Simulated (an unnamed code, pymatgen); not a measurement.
# Simulating diffraction from TeS2

Wanted: positions, intensities and indices of the lines of TeS2. The structure is made up (other elements in a known structure type) and was relaxed with DFT (r2SCAN) in that symmetry; it need not be stable.

Library: pymatgen 2026.9.24; kinematic powder neutron diffraction, constant wavelength, bound coherent scattering lengths of natural elements, Lorentz factor 1/(sin² θ cos θ), nuclear scattering alone.

## Run 1: neutrons of λ = 1.225 Å

Contents of run.py:

```python
from pymatgen.analysis.diffraction.neutron import NDCalculator
from pymatgen.core import Lattice, Structure

s = Structure.from_spacegroup(
    "P-3m1", Lattice.hexagonal(3.81263, 6.15177),
    ["Te", "S"],
    [[0, 0, 0],
     [1/3, 2/3, 0.25055]], tol=1e-3)
print(s.composition.formula, "|", len(s), "sites | density %.3f g/cm^3" % s.density)
calc = NDCalculator(wavelength=1.225)
pat = calc.get_pattern(s, two_theta_range=(10, 70))
from math import pi
print("  2theta        Q        d        I  hkl")
for tt, d, i, hkls in zip(pat.x, pat.d_hkls, pat.y, pat.hkls):
    if i >= 0.1:
        print(f"{tt:8.3f} {2 * pi / d:8.4f} {d:8.4f} {i:8.2f}  " + " ".join("(" + " ".join(map(str, h["hkl"])) + ")x%d" % h["multiplicity"] for h in hkls))
```

```console
$ python run.py
```

```text
Te1 S2 | 3 sites | density 4.111 g/cm^3
  2theta        Q        d        I  hkl
  11.428   1.0214   6.1518    42.13  (0 0 0 1)x2
  21.381   1.9029   3.3018     9.62  (1 0 -1 0)x6
  24.307   2.1597   2.9093   100.00  (1 0 -1 1)x12
  31.584   2.7918   2.2506    78.29  (1 0 -1 2)x12
  34.758   3.0641   2.0506     5.01  (0 0 0 3)x2
  37.483   3.2960   1.9063    50.42  (2 -1 -1 0)x6
  39.312   3.4506   1.8209    23.40  (2 -1 -1 1)x12
  41.172   3.6069   1.7420    37.14  (1 0 -1 3)x12
  43.555   3.8059   1.6509     2.55  (2 0 -2 0)x6
  45.180   3.9405   1.5945    31.81  (2 0 -2 1)x12
  46.939   4.0854   1.5379    11.29  (0 0 0 4)x2
  49.804   4.3194   1.4546    34.69  (2 0 -2 2)x12
  52.041   4.5002   1.3962    14.81  (2 -1 -1 3)x12
  52.124   4.5069   1.3941     3.76  (1 0 -1 4)x12
  56.888   4.8860   1.2859    21.55  (2 0 -2 3)x12
  58.786   5.0347   1.2480     3.10  (3 -1 -2 0)x12
  59.712   5.1068   1.2304     1.88  (0 0 0 5)x2
  60.105   5.1373   1.2231    39.92  (3 -1 -2 1)x24
  61.555   5.2492   1.1970    43.82  (2 -1 -1 4)x12
  63.964   5.4333   1.1564    46.89  (3 -1 -2 2)x24
  64.182   5.4498   1.1529    18.26  (1 0 -1 5)x12
  65.953   5.5835   1.1253     2.62  (2 0 -2 4)x12
  67.629   5.7088   1.1006    19.16  (3 0 -3 0)x6
  68.853   5.7995   1.0834     9.46  (3 0 -3 1)x12
```

Run time: 1.1 s on 4 threads of Arm Neoverse V2, on a shared host, peak memory 0.17 GiB.

24 lines are printed; the strongest is 011 at 24.31° (d = 2.909 Å).

## Run 2: neutrons of λ = 1.225 Å

Changes to run.py:

```diff
@@ -6 +6 @@
-    ["Te", "S"],
+    [{"Te": 0.7, "S": 0.3}, {"S": 0.85, "Te": 0.15}],
```

```console
$ python run.py
```

```text
Te1 S2 | 3 sites | density 4.111 g/cm^3
  2theta        Q        d        I  hkl
  11.428   1.0214   6.1518    30.88  (0 0 0 1)x2
  21.381   1.9029   3.3018     2.98  (1 0 -1 0)x6
  22.972   2.0427   3.0759     0.91  (0 0 0 2)x2
  24.307   2.1597   2.9093   100.00  (1 0 -1 1)x12
  31.584   2.7918   2.2506    72.13  (1 0 -1 2)x12
  34.758   3.0641   2.0506     3.71  (0 0 0 3)x2
  37.483   3.2960   1.9063    51.61  (2 -1 -1 0)x6
  39.312   3.4506   1.8209    17.15  (2 -1 -1 1)x12
  41.172   3.6069   1.7420    37.14  (1 0 -1 3)x12
  43.555   3.8059   1.6509     0.79  (2 0 -2 0)x6
  44.420   3.8777   1.6204     1.60  (2 -1 -1 2)x12
  45.180   3.9405   1.5945    31.81  (2 0 -2 1)x12
  46.939   4.0854   1.5379    11.56  (0 0 0 4)x2
  49.804   4.3194   1.4546    31.97  (2 0 -2 2)x12
  52.041   4.5002   1.3962    10.96  (2 -1 -1 3)x12
  52.124   4.5069   1.3941     1.17  (1 0 -1 4)x12
  56.888   4.8860   1.2859    21.55  (2 0 -2 3)x12
  58.786   5.0347   1.2480     0.96  (3 -1 -2 0)x12
  59.712   5.1068   1.2304     1.36  (0 0 0 5)x2
  60.105   5.1373   1.2231    39.92  (3 -1 -2 1)x24
  61.555   5.2492   1.1970    44.85  (2 -1 -1 4)x12
  63.964   5.4333   1.1564    43.21  (3 -1 -2 2)x24
  64.182   5.4498   1.1529    18.26  (1 0 -1 5)x12
  65.953   5.5835   1.1253     0.81  (2 0 -2 4)x12
  67.629   5.7088   1.1006    19.61  (3 0 -3 0)x6
  68.853   5.7995   1.0834     6.93  (3 0 -3 1)x12
```

Time and hardware: 1.1 s on 4 threads of Arm Neoverse V2, with other jobs on the host, peak memory 0.17 GiB.

26 lines are printed; the strongest is 011 at 24.31° (d = 2.909 Å), with Te on site 1 exchanged with S on site 2, x = 0.3.

**Reading.** The cell of run 1 is trigonal, P-3m1. In the true structure no condition holds for general hkl: the lattice is primitive. The space group sets no further condition on zones or rows. Absences alone leave P3, P-3, P312, P321, P3m1, P31m, P-31m, P-3m1, P6, P-6, P6/m, P622, P6mm, P-6m2, P-62m and P6/mmm; intensities must choose among them. pymatgen writes hexagonal indices with four numbers and prints one member of each family of equal d, which need not be the member that the centring allows; its multiplicities count absent members too.

[Logs are printed without paths, hosts, clocks, repeated set-up lines and the standing remarks that a program may print on its own settings, such as how far it seeks lower states.]

[A formula made up here can match a known compound.]
